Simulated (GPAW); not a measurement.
Computed results, one entry a study.

```cif
data_ti2cso
_symmetry_space_group_name_H-M 'P 1'
_symmetry_Int_Tables_number 1
_cell_length_a 3.0938
_cell_length_b 3.0938
_cell_length_c 19.0120
_cell_angle_alpha 90.000
_cell_angle_beta 90.000
_cell_angle_gamma 120.000
_cell_volume 157.59
loop_
_atom_site_label
_atom_site_type_symbol
_atom_site_fract_x
_atom_site_fract_y
_atom_site_fract_z
_atom_site_occupancy
S1 S 0.33333 0.66666 0.36819 1
Ti2 Ti 0.66667 0.33333 0.45270 1
C3 C 0.00000 0.00000 0.51563 1
Ti4 Ti 0.33333 0.66666 0.58545 1
O5 O 0.66667 0.33333 0.63181 1
_calc_subject 'Screening of a field by Ti2COS MXene monolayer'
_calc_method 'GPAW, PAW setups; slab in vacuum (and 2 further levels or steps)'
_calc_program 'GPAW 26.7.0'
_calc_settings_of_one_run 'mode pw, cutoff 500 eV, PBE, k mesh (12, 12), fermi-dirac smearing, smearing width 0.05 eV, nbands 160, dipole on, probe 4.8 Å, vac 7 Å'
_calc_cost '9 runs, 39 min in all on 1 thread of Arm Neoverse V1, shared host (the runs of this entry)'
_calc_notes 'This run has no spin polarisation, although Ti can carry a moment. The relaxation of atoms and cell ran in a fully periodic cell without the dipole layer, so the atoms of this polar layer felt a small spurious field. The runs had no spin polarisation, so a magnetic state, which thin layers of d-metal atoms can have, wasn’t tested. The layer’s cell and atoms come from the relaxation; spin-orbit coupling and temperature are left out.'
_calc_work_function_upper_and_lower_face '5.585 and 5.967 eV'
_calc_dipole_along_the_normal '0.0172 e Å'
_calc_induced_dipole_per_field '0.299 e Å per V/Å'
_calc_out_of_plane_polarisability_per_area_alpha_eps_0_a '6.53 Å'
```

[Logs are printed without paths, hosts, clocks, repeated set-up lines and the standing remarks that a program may print on its own settings, such as how far it seeks lower states.]

[Hosts, paths, dates, database ids (printed as entryN), source tags and the programs' standing remarks are cut or masked in the printed files.]
